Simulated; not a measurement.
**Band gap of ZrSeS (1T monolayer) from density functionals to GW**

Wanted: a ladder of band gaps for ZrSeS (1T monolayer), from density functionals to G0W0.

Calculated with an electronic-structure code; density functionals, hybrids and G0W0, plane waves, PAW.

## 1. Set-up

The cell holds 3 atoms: 1 Zr, 1 S and 1 Se. Its edges and angles: a = 3.659 Å, b = 3.659 Å, c = 29.300 Å, α = 90.0°, β = 90.0°, γ = 120.0°. Vacuum lies along c.

The structure was relaxed with PBEsol-D3(BJ). The runs that relaxed it are not among those shown. The Coulomb interaction is cut off across the vacuum.

The logs state that the PAW files were generated under PBE.

## 2. PBEsol on the 6×6×1 mesh

Levels along a band path and on the mesh show where this functional puts the band edges.

This step: DFT, PBEsol, plane waves, PAW; PAW set soft_1.

Input file input.yaml:

```yaml
crystal:
  lattice:
    - [3.6593573383, 0.0, 0.0]
    - [-1.8296786691, 3.1690964165, 0.0]
    - [0.0, 0.0, 29.3]
  atoms:
    - { symbol: Zr, position: [0.0, 0.0, 0.5040605163] }
    - { symbol: S, position: [0.3333333333, 0.6666666667, 0.5518313678] }
    - { symbol: Se, position: [0.6666666667, 0.3333333333, 0.4481686322] }
  periodic: [true, true, false]
kpoints:
  mp_grid: { grid: [6, 6, 1] }
  band_path:
    path:
      - [0, 0, 0]
      - [0.5, 0, 0]
      - [0.3333333333333, 0.3333333333333, 0]
      - [0, 0, 0]
    npoints: 10
hamiltonian:
  xc: pbesol
  pseudopotentials: { kind: paw, paw: { folder: soft_1 }, xc_functional: pbe }
scf:
  occupations: { method: fermi_dirac, width: 0.02 }
  n_extra_bands: 5
output:
  eigenvalues: true
  write_density: true
  write_potential: true
  elf: true
  volumetric_format: npy
```

On the command line:

```bash
$ dft run input.yaml --threads 4 --pin off --max-ram 17510MiB --backend cpu --events-out ev --progress --plain --runs-dir out
```

Numbers of over 12 decimals in the logs are rounded to 6 here.

What it wrote:

```text
scf.n_extra_bands = 5 over 17 filled bands (N_el = 34.0): the run solves 22 bands
Engine: dft, aarch64-unknown-linux-gnu
Pseudopotentials: kind: paw
Pseudopotential: Zr, paw, valence charge 12, recommended cutoff 420 eV (normal), soft_1/Zr.paw
Pseudopotential: S, paw, valence charge 6, recommended cutoff 420 eV (normal), soft_1/S.paw
Pseudopotential: Se, paw, valence charge 16, recommended cutoff 420 eV (normal), soft_1/Se.paw
Functional definition: PBEsol
  exchange = pbesol_x
  correlation = pbesol_c
Crystal: 3 atoms, lattice volume = 339.788 Å³
Basis set: ecut = 420 eV, 6577 PW (Γ)
Bands: 22, of which v1, the nominal top of the filled ones, is band 17 counted from 1 (16 counted from 0)
Symmetry: 6 space group operations
Space group: P3m1 (ITA 156), of the structure as read, at distance tolerance 7.0e-5 Å
k-points: 7 of 36 (time reversal used)
Non-local potential: Zr, projectors of the file, l = 0: 3, l = 1: 2, l = 2: 2, l = 3: 1
Non-local potential: S, projectors of the file, l = 0: 2, l = 1: 2, l = 2: 1
Non-local potential: Se, projectors of the file, l = 0: 2, l = 1: 2, l = 2: 3, l = 3: 1
PAW form: soft (Blöchl's): semilocal exchange-correlation on the pseudo side does not see the compensation charge
PAW frozen core: Zr, regenerated for the run's functional, and the local potential with it (the file was generated under x = pbe(κ = 0.804, μ = 0.219515), c = pbe(β = 0.066725))
PAW frozen core: S, regenerated for the run's functional, and the local potential with it (the file was generated under x = pbe(κ = 0.804, μ = 0.219515), c = pbe(β = 0.066725))
PAW frozen core: Se, regenerated for the run's functional, and the local potential with it (the file was generated under x = pbe(κ = 0.804, μ = 0.219515), c = pbe(β = 0.066725))
PAW one-centre angular grid: Zr, 590 points (default); XC on 64 Gauss nodes
PAW one-centre angular grid: S, 110 points (default); XC on 64 Gauss nodes
PAW one-centre angular grid: Se, 590 points (default); XC on 64 Gauss nodes
Initial density: superposition of atomic densities (neutral atoms: chi_scale 0, normalization atom)
Initial wavefunctions: pseudopotential atomic-orbital guess
Functional: x = pbesol(κ = 0.804, μ = 0.123457), c = pbesol(β = 0.046)
SCF iter   1: F=—  HF=-10442.729491 eV  |F-HF|=—  |Δ(HF+E_count)|=         —  Δρ=1.95e-2  dr2=2.02e0  ethr=3.10e-3  ⟨swp⟩=16.0  Hψ=1303  notcnv=0
preconditioner: auto → none  [insulator: Δε(μ)=1.101 eV  Ē_g=8.746 eV  σ=0.020 eV  W_gap=1.00  n_scr=16 (ndim 8)  ℏωp=8.1 eV  f_vac=0.759  D(μ)=0.00/eV (n_scr^D=0)  ε∞_Penn≈1.8]
SCF iter   2: F=—  HF=-10442.135035 eV  |F-HF|=—  |Δ(HF+E_count)|=   5.94e-1  Δρ=8.69e-3  dr2=3.20e-1  ethr=3.10e-3  ⟨swp⟩=4.9  Hψ=464  notcnv=0  defer=6
SCF iter   3: F=—  HF=-10442.142024 eV  |F-HF|=—  |Δ(HF+E_count)|=   6.99e-3  Δρ=5.44e-3  dr2=4.62e-1  ethr=9.40e-4  ⟨swp⟩=4.3  Hψ=328  notcnv=0  defer=6
SCF iter   4: F=—  HF=-10442.094595 eV  |F-HF|=—  |Δ(HF+E_count)|=   4.74e-2  Δρ=3.30e-3  dr2=1.30e-1  ethr=9.40e-4  ⟨swp⟩=4.0  Hψ=291  notcnv=0  defer=5
SCF iter   5: F=—  HF=-10442.080686 eV  |F-HF|=—  |Δ(HF+E_count)|=   1.39e-2  Δρ=1.80e-3  dr2=2.18e-2  ethr=3.82e-4  ⟨swp⟩=3.3  Hψ=279  notcnv=0  defer=5
SCF iter   6: F=—  HF=-10442.078974 eV  |F-HF|=—  |Δ(HF+E_count)|=   1.71e-3  Δρ=1.14e-3  dr2=7.21e-3  ethr=6.40e-5  ⟨swp⟩=2.3  Hψ=233  notcnv=0  defer=5
SCF iter   7: F=—  HF=-10442.078321 eV  |F-HF|=—  |Δ(HF+E_count)|=   6.53e-4  Δρ=4.22e-4  dr2=1.09e-3  ethr=2.12e-5  ⟨swp⟩=2.0  Hψ=210  notcnv=0  defer=5
SCF iter   8: F=—  HF=-10442.078231 eV  |F-HF|=—  |Δ(HF+E_count)|=   9.03e-5  Δρ=8.70e-5  dr2=5.47e-5  ethr=3.21e-6  ⟨swp⟩=2.6  Hψ=219  notcnv=0  defer=5
SCF iter   9: F=—  HF=-10442.078219 eV  |F-HF|=—  |Δ(HF+E_count)|=   1.20e-5  Δρ=1.88e-5  dr2=2.49e-6  ethr=1.61e-7  ⟨swp⟩=3.4  Hψ=325  notcnv=0  defer=5
SCF iter  10: F=-10442.078218 eV  HF=-10442.078218 eV  |F-HF|=6.01e-8  |Δ(HF+E_count)|=   6.43e-7  Δρ=3.90e-6  dr2=8.02e-8  ethr=2.94e-10  ⟨swp⟩=12.3  Hψ=840  notcnv=0
SCF 1 converged in 10 iterations: F = -10442.078218 eV  dr2 = 8.02e-8
[...]
NSCF: frozen V_eff on 31 k-points
WARN: The output density's exchange-correlation potential varies sharply where the density is thin. Do not read a vacuum level from v_tot or v_xc, or from such a field of the output density. On a cell that repeats whose density bears no net charge and no dipole along the vacuum's axis use v_es (v_loc + v_h of the components); under efield.dipole_correction with no amplitude use v_es + v_field, which holds any externa [...]
SCF converged after 10 iterations
Free energy (F): -10442.078218 eV
Harris-Foulkes:  -10442.078218 eV  (|F-HF|=6.01e-8)
Internal energy: -10442.078218 eV  (E = F + TS)
E sigma→0 (E₀):  -10442.078218 eV
Entropy (-TS):   -0.000000 eV (-0.000 meV/atom)
Fermi energy:    -5.483091 eV
--- Per-component energies (eV) ---
  E_band       = -1003.073574
  E_kinetic    = 533.228186
  E_local      = -56538.229396  (includes V_loc(G=0)·N_el)
  E_nonlocal   = -243.685250
  E_hartree    = 27947.788412
  E_xc         = -327.027622
  E_vxc        = -356.196923  (∫ρ·V_xc dr)
  E_paw        = -5587.953793  (= ΣΔE_a)
  E_vpaw       = -293.756848  (= ΣTr[D̂ρ^β])
  E_aug_tail   = -0.000401  (compensation charges beyond the density's cutoff)
  E_ewald      = 23772.565524
  E_core_change = 1.236122  (= ΣΔE_core)
  E_smearing   = -0.000000  (= −TS)
  E_closure    = 0.000000  (closes the sum)
  Σ components = -10442.078218   (vs F -10442.078218, Δ=0.00e0)
--- Band table (eV; the first three rows and the last of 7) ---
  k-point 0: bands = [... 13 lower, -8.6721, -7.0630, -5.7193, -5.7193, -4.5540, -4.5540, -3.8141, -0.9292, ... 1 higher]
  k-point 1: bands = [... 13 lower, -8.5471, -7.4106, -6.5762, -6.3989, -4.5908, -3.7391, -3.3582, -1.7927, ... 1 higher]
  k-point 2: bands = [... 13 lower, -8.6226, -8.4787, -6.9867, -6.7913, -5.0547, -3.0426, -2.8174, -1.0183, ... 1 higher]
  k-point 6: bands = [... 13 lower, -9.2989, -8.1090, -7.8805, -7.8142, -3.7328, -3.2432, -3.0109, -1.0001, ... 1 higher]
```

It took 6.8 s on 4 threads of Arm Neoverse V1, shared host; peak memory 0.54 GiB.

Reading the cycles: dr2 is the Hartree energy of the density residual (eV), the measure of convergence; HF is the Harris–Foulkes estimate of the energy, which meets the free energy F at convergence.

Numbers from this step:

```yaml
filled_bands: 17
gap: 0.4806 eV
valence_top_at: Γ
conduction_bottom_at: M
least_direct_gap: 1.165 eV
cell_height: 29.30 Å
thickness_between_outer_atoms: 3.037 Å
ionisation_potential_top_face: 5.697 eV
electron_affinity_top_face: 5.217 eV
```

Over mesh and path the gap is 0.481 eV, from k = Γ to k = (0.500, 0.000, 0.000). The least direct gap found is 1.165 eV, at k = Γ. The program's warnings for this run: xc potential rough in thin density.

## 3. PBEsol+SOC on the 6×6×1 mesh

This run has two-component orbitals with spin-orbit coupling.

This step: DFT, PBEsol with spin-orbit coupling, plane waves, PAW; PAW set soft_1.

Input file input.yaml:

```yaml
crystal:
  lattice:
    - [3.6593573383, 0.0, 0.0]
    - [-1.8296786691, 3.1690964165, 0.0]
    - [0.0, 0.0, 29.3]
  atoms:
    - { symbol: Zr, position: [0.0, 0.0, 0.5040605163] }
    - { symbol: S, position: [0.3333333333, 0.6666666667, 0.5518313678] }
    - { symbol: Se, position: [0.6666666667, 0.3333333333, 0.4481686322] }
  periodic: [true, true, false]
kpoints:
  mp_grid: { grid: [6, 6, 1] }
  band_path:
    path: [[0.0, 0.0, 0.0], [0.5, 0.0, 0.0], [0.3333333333, 0.3333333333, 0.0]]
    npoints: 1
hamiltonian:
  xc: pbesol
  pseudopotentials: { kind: paw_fr, paw: { folder: soft_1 }, xc_functional: pbe }
scf:
  occupations: { method: fermi_dirac, width: 0.02 }
  n_extra_bands: 10
magnetization:
  noncollinear: true
  spin_orbit: true
output:
  eigenvalues: true
```

What it wrote:

```text
[...]
non-collinear run that drives no moment, with spin-orbit: no starting moment large enough to seed its density (crystal.atoms[].spin), no starting occupations that ask for one, no magnetisation constraint and no magnetic field, so the semilocal B_xc is pinned to zero
Crystal: 3 atoms, lattice volume = 339.788 Å³
Basis set: ecut = 420 eV, 6577 PW (Γ)
Bands: 44, of which v1, the nominal top of the filled ones, is band 34 counted from 1 (33 counted from 0)
Symmetry: 6 space group operations + 6 with time reversal
[...]
k-points: 7 of 36 (time reversal used)
Projection manifold: j_resolved (fully-relativistic pseudo-atomic orbitals)
[...]
SCF iter   1: F=—  HF=-10443.732423 eV  |F-HF|=—  |Δ(HF+E_count)|=         —  Δρ=1.95e-2  dr2=2.02e0  dr2_m=0.00e0 (ungated)  ethr=3.10e-3  |M|=0.00e0 ∫|m|=0.00e0 μB  |m|>n=0.0e0 m-floor=0.0e0 τ_xc=0.0e0  β_m=0.30  ⟨swp⟩=16.6  Hψ=2369  notcnv=0
[...]
SCF converged after 11 iterations
Magnetization: |M| = 0.0000 μB,  M = (+0.0000, +0.0000, +0.0000) μB
Absolute magnetization: 0.0000 μB (∫|m|)
  site 0: m = (+0.0000, +0.0000, +0.0000) μB, |m| = 0.0000 μB  (R = 1.05 Å)
  site 1: m = (+0.0000, +0.0000, +0.0000) μB, |m| = 0.0000 μB  (R = 1.05 Å)
  site 2: m = (+0.0000, +0.0000, +0.0000) μB, |m| = 0.0000 μB  (R = 1.10 Å)
Free energy (F): -10443.079608 eV
[...]
Internal energy: -10443.079604 eV  (E = F + TS)
E sigma→0 (E₀):  -10443.079606 eV
Entropy (-TS):   -0.000004 eV (-0.001 meV/atom)
Fermi energy:    -5.429986 eV
[...]
--- Band table (eV; the first three rows and the last of 7) ---
  k-point 0: bands = [... 30 lower, -5.8251, -5.8251, -5.6022, -5.6022, -4.5550, -4.5550, -4.5489, -4.5489, ... 6 higher]
  k-point 1: bands = [... 30 lower, -6.6871, -6.5237, -6.3800, -6.3445, -4.5907, -4.5859, -3.7408, -3.7367, ... 6 higher]
  k-point 2: bands = [... 30 lower, -7.0807, -6.9682, -6.7677, -6.7392, -5.0568, -5.0467, -3.0474, -3.0418, ... 6 higher]
  k-point 6: bands = [... 30 lower, -7.9473, -7.8652, -7.8032, -7.7614, -3.7355, -3.7276, -3.2764, -3.2025, ... 6 higher]
```

It took 17 s on 4 threads; peak memory 1.4 GiB.

Numbers from this step:

```
gap                             : 0.3663 eV
valence top at                  : Γ
conduction bottom at            : M
least direct gap                : 1.047 eV
cell height                     : 29.30 Å
thickness between outer atoms   : 3.037 Å
ionisation potential (top face) : 5.582 eV
electron affinity (top face)    : 5.216 eV
```

Over mesh and listed points the gap is 0.366 eV, from k = Γ to k = (0.500, 0.000, 0.000). The least direct gap found is 1.047 eV, at k = Γ. PBEsol+SOC against PBEsol: 0.366 − 0.481 = −0.115 eV, with the same mesh, set of files (read in its fully relativistic form for the spin-orbit run) and cutoff, and both edges at the same k points. The spin-orbit run sees mesh and listed points alone, so its gap is an upper bound: the coupling can move an edge off these points, the more so as this crystal has no centre of inversion, and the change over the zone, its sign included where it is small, is not known.

## 4. HSE06 on the 6×6×1 mesh

HSE06 mixes in a quarter of exact exchange at short range.

This step: DFT, HSE06, plane waves, PAW; PAW set soft_1.

input.yaml, the sections that differ from step 3:

```yaml
hamiltonian:
  xc: hse06
  pseudopotentials: { kind: paw, paw: { folder: soft_1 } }
scf:
  occupations: { method: fixed }
  n_extra_bands: 5
# crystal, kpoints, output: as in step 3
# magnetization: removed
```

What it wrote:

```text
[...]
davidson cushion auto → on  (no smearing: the cushion is to keep the highest requested band from converging to the state above it; pin scf.eigensolver.cushion to override)
Crystal: 3 atoms, lattice volume = 339.788 Å³
Basis set: ecut = 420 eV, 6577 PW (Γ)
Bands: 22, of which v1, the nominal top of the filled ones, is band 17 counted from 1 (16 counted from 0)
Symmetry: 6 space group operations
[...]
k-points: 7 of 36 (time reversal used)
[...]
k-point 0: bands = [... 13 lower, -9.5663, -7.7099, -6.2533, -6.2533, -4.2496, -4.2496, -3.4157, -0.6441, ... 1 higher]
  k-point 1: bands = [... 13 lower, -9.4406, -8.0467, -7.1951, -6.9354, -4.3054, -3.3966, -2.9580, -1.4677, ... 1 higher]
  k-point 2: bands = [... 13 lower, -9.4353, -9.3704, -7.6577, -7.4269, -4.8120, -2.5829, -2.3457, -0.6459, ... 1 higher]
  k-point 6: bands = [... 13 lower, -10.1679, -8.9316, -8.6363, -8.6114, -3.3178, -2.8315, -2.5503, -0.6348, ... 1 higher]
  the weakly bound empty levels are not read free of the cell's end (exact_exchange)
[key lines of the parts left out:]
Free energy (F): -10563.980364 eV
Fermi energy:    -6.253344 eV
```

It took 91 s on 4 threads; peak memory 4.8 GiB; 5.6 min of CPU time.

This step gave:

* gap: 1.229 eV
* valence top at: Γ
* conduction bottom at: M
* least direct gap: 2.004 eV
* ionisation potential (top face): 6.214 eV
* electron affinity (top face): 4.985 eV
* exact-exchange fraction: 0.25

Over mesh and listed points the gap is 1.229 eV, from k = Γ to k = (0.500, 0.000, 0.000). The least direct gap found is 2.004 eV, at k = Γ. HSE06 against PBEsol: 1.229 − 0.481 = +0.748 eV, with the same mesh, files and cutoff, and both edges at the same k points.

## 5. G0W0@PBEsol, 6×6×1 mesh, 501 empty bands, screening to 75 eV, PAW set soft_1 files

G0W0 replaces the xc potential by a self-energy built once from the orbitals of the start. Levels are corrected in the window of bands that the input names, at points of the mesh.

This step: G0W0 on PBEsol, plane waves, PAW; PAW set soft_1.

Input file input.yaml:

```yaml
crystal:
  lattice:
    - [3.6593573383, 0.0, 0.0]
    - [-1.8296786691, 3.1690964165, 0.0]
    - [0.0, 0.0, 29.3]
  atoms:
    - { symbol: Zr, position: [0.0, 0.0, 0.5040605163] }
    - { symbol: S, position: [0.3333333333, 0.6666666667, 0.5518313678] }
    - { symbol: Se, position: [0.6666666667, 0.3333333333, 0.4481686322] }
  periodic: [true, true, false]
kpoints:
  mp_grid: { grid: [6, 6, 1] }
hamiltonian:
  xc: pbesol
  pseudopotentials: { kind: paw, paw: { folder: soft_1 }, xc_functional: pbe }
scf:
  occupations: { method: fixed }
  convergence: { dr2_threshold: 1.0e-10 }
gw:
  n_empty_bands: 501
  ecut_chi: 75.0
  qp_bands: [v2, c2]
  qp_kpoints: band_edges
  screening: { model: contour_deformation }
```

What it wrote:

```text
[...]
Crystal: 3 atoms, lattice volume = 339.788 Å³
Basis set: ecut = 420 eV, 6577 PW (Γ)
Bands: 21, of which v1, the nominal top of the filled ones, is band 17 counted from 1 (16 counted from 0)
Symmetry: 6 space group operations
[...]
k-points: 7 of 36 (time reversal used)
[...]
1    19     -3.7392   -11.1203    -4.8460   -16.6129  0.6663    -3.0569    -3.0925  root
[...]
6    16     -7.8805   -17.6052     2.3691   -14.9168  0.6382    -8.2070    -8.1997  root
     6    17     -7.8142   -17.5189     2.6790   -14.4179  0.6557    -8.2516    -8.2361  root
     6    18     -3.7328   -10.0263    -5.4153   -16.1336  0.6689    -2.9981    -3.0408  root
     6    19     -3.2432   -10.7293    -5.2285   -16.6177  0.6554    -2.5472    -2.5833  root
[key lines of the parts left out:]
SCF converged after 16 iterations
Free energy (F): -10442.078218 eV
Fermi energy:    -5.719306 eV
```

Elapsed: 7.5 min, on 4 threads; peak memory 5.3 GiB; 28 min of CPU time.

Numbers from this step:

* bands summed: 518
* plane waves in the screening matrix: 539
* G0W0 gap over the corrected points: 1.355 eV
* k of the valence top: 0, 0, 0
* k of the conduction bottom: 0, -0.5, 0
* starting gap on the mesh: 0.4805 eV
* Z at the valence top: 0.6918
* Z at the conduction bottom: 0.6904
* least direct G0W0 gap over the corrected points: 2.164 eV

Over 6 of 7 irreducible mesh points the G0W0 gap is 1.355 eV, from k = Γ to k = (0.000, -0.500, 0.000). The PBEsol gap of this run on the mesh is 0.480 eV. The two states that bound the G0W0 gap lie that far apart at the start, so the correction of the gap is 1.355 − 0.480 = +0.875 eV.

(Continued in part 2 of 2.)

[Paths, hosts, dates, memory and timing lines, banners, echoed tables and standing remarks are left out of the program output.]

[Logs are printed without paths, hosts, clocks, repeated set-up lines and the standing remarks that a program may print on its own settings, such as how far it seeks lower states.]

[Runs of the session that timed out or met a known fault of the program may be left out.]

[Cells called generated may have been cut or substituted from an entry of the Crystallography Open Database or the Materials Project.]

[Hosts, paths, dates, database ids (printed as entryN), source tags and the programs' standing remarks are cut or masked in the printed files.]
